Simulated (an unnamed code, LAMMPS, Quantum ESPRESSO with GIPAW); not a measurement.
# A simulated 11B 3Q-MAS spectrum of Si11B4O28

The model is an amorphous boron-doped silica of 43 atoms, Si11B4O28, relaxed by DFT; shifts by GIPAW (PBE, against BF3·OEt2), field gradients by PAW. The triple-quantum MAS spectrum is simulated at 11.7 T (159.9 MHz, spin 3/2), sheared, with both axes in ppm so that δ_F1 = δ_iso − (10/17) δ_QIS and the centre of gravity δ_F2 = δ_iso + δ_QIS.

| ridge | atoms | δ_F1 (ppm) | δ_F2 (ppm) |
| --- | --- | --- | --- |
| 1 | 1 | 16.18 | 5.78 |
| 2 | 1 | 16.14 | 6.83 |
| 3 | 1 | 15.01 | 5.31 |
| 4 | 1 | 12.01 | 3.67 |

**Question.** Find δ_iso and P_Q for each ridge.

δ_iso = (17 δ_F1 + 10 δ_F2) / 27 and δ_QIS = (17/27)(δ_F2 − δ_F1) = −25000 (P_Q/ν0)² ppm, with P_Q = |C_Q| (1 + η²/3)^½.

| ridge | δ_iso (ppm) | P_Q (MHz) | surroundings in the model | mean bond (Å) | bridge angle (°) |
| --- | --- | --- | --- | --- | --- |
| 1 | 12.3 | 2.59 | B[3] | 1.368 | 135 |
| 2 | 12.7 | 2.45 | B[3] | 1.378 | 135 |
| 3 | 11.4 | 2.50 | B[3] | 1.372 | 138 |
| 4 | 8.9 | 2.32 | B[3] | 1.376 | 147 |

The last columns come from the model and can't be read from the spectrum alone. A cell this small, quenched at 100 K/ps, samples local units but gives no reliable shares of them. Strain and the lack of motion tend to raise the couplings of tetrahedral and modifier sites above measured ones. The response used a single k-point, (¼, ¼, ¼). In tests on three oxide cells of about 25 atoms that left errors of 1 to 3.5 ppm on Si and Al, under 1 ppm on B, Li and H and 5 to 12 ppm on O (r.m.s., against a shifted 2×2×2 mesh); other nuclei were not tested. Spans missed by up to 10 ppm on Si and Al and by tens of ppm on O, so none are given for anions. The reference line of 11B has a scatter of 0.19 ppm.

Measured cost of this study's runs, whether or not they are used above (PBE, Si11B4O28, 43 atoms), on shared hosts:

| program | run | k-mesh | cutoff | hardware | wall time |
| --- | --- | --- | --- | --- | --- |
| unnamed code | SCF and fields at the nuclei | 2×2×2 | 420 eV | 6 threads of Intel Xeon at 2.30GHz | 81 s |

Each time is that of one step. Some steps read the files of earlier runs, which need not all be listed here.

[Hosts, paths, dates, database ids (printed as entryN), source tags and the programs' standing remarks are cut or masked in the printed files.]

[Where a shifted k mesh is named, it is that of the shielding runs; field gradients and relaxations by the unnamed code can have run on the unshifted mesh.]

[This study's Quantum ESPRESSO runs used a patched development version (8.0dev).]
